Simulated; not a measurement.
# 1T-SrClI bilayer, AB: gap against applied field, fitted and tested on a withheld row

System: 1T-SrClI bilayer, AB, 2 I, 2 Sr and 2 Cl in the cell. Cell as run: a = 4.561, b = 4.561, c = 27.403 Å, angles 90.0, 90.0, 120.0°, 6 atoms. From the study “1T-SrClI bilayer (AB) in a perpendicular field”.

Method: plane-wave DFT, PBE-D3(BJ), built-in PAW; response to a field along the normal, atoms held. The program's warnings: xc potential rough in thin density. Semilocal functionals give gaps that are too small, and excitons are not included. The field series itself is without spin-orbit coupling.

The smaller of the gaps on the path and on the k-mesh, counted as 0 under 0.03 eV; in a wide-gap layer a fall can come from a state in the tilted vacuum.

Computed values, one withheld:

```csv
applied field (V/Å),gap (eV)
-0.3,2.569
-0.1,?
0,3.491
0.1,3.744
0.5,4.487
```

Choose a law, fit it, and give the withheld gap (applied field = -0.1 V/Å).

**Law.** A field shifts band edges to first order where they sit on different layers and to second order through mixing, so the gap is fitted as a parabola in the field. In symbols, E_g = c0 + c1 F + c2 F², with gap in eV.

**Fit.** Least squares on 4 rows gives c0 = 3.49087, c1 = 2.66761 and c2 = -1.35074.

```csv
applied field (V/Å),computed,fit,computed − fit
-0.3,2.569,2.5690,0.0000
0,3.491,3.4909,0.0001
0.1,3.744,3.7441,-0.0001
0.5,4.487,4.4870,0.0000
```

The linear term is 2.67 eV per V/Å and the quadratic one -1.35 eV per (V/Å)².

**Prediction.** At applied field = -0.1 V/Å the law predicts 3.2106 eV. The computed value is 3.202 eV, 0.0086 below the prediction (0.3 % of it). The row lies between fitted rows, so this is an interpolation.

Wall times in the study that this comes from, which may hold more runs than are used here (PBE-D3(BJ), SrICl, 6 atoms, k-mesh 12×12×1, cutoff 420 eV), all on 4 threads of Arm Neoverse N1, shared host:

| run | runs | wall time |
| --- | --- | --- |
| SCF, bands and DOS | 2 | 56 to 60 s each |
| SCF and bands | 3 | 48 to 49 s each |

[Logs are printed without paths, hosts, clocks, repeated set-up lines and the standing remarks that a program may print on its own settings, such as how far it seeks lower states.]

[Hosts, paths, dates, database ids (printed as entryN), source tags and the programs' standing remarks are cut or masked in the printed files.]

[Maps of the electrostatic potential energy from the program leave out the sawtooth potential of an applied field or a dipole correction, so their vacuum need not be flat; planar profiles and work functions include it.]
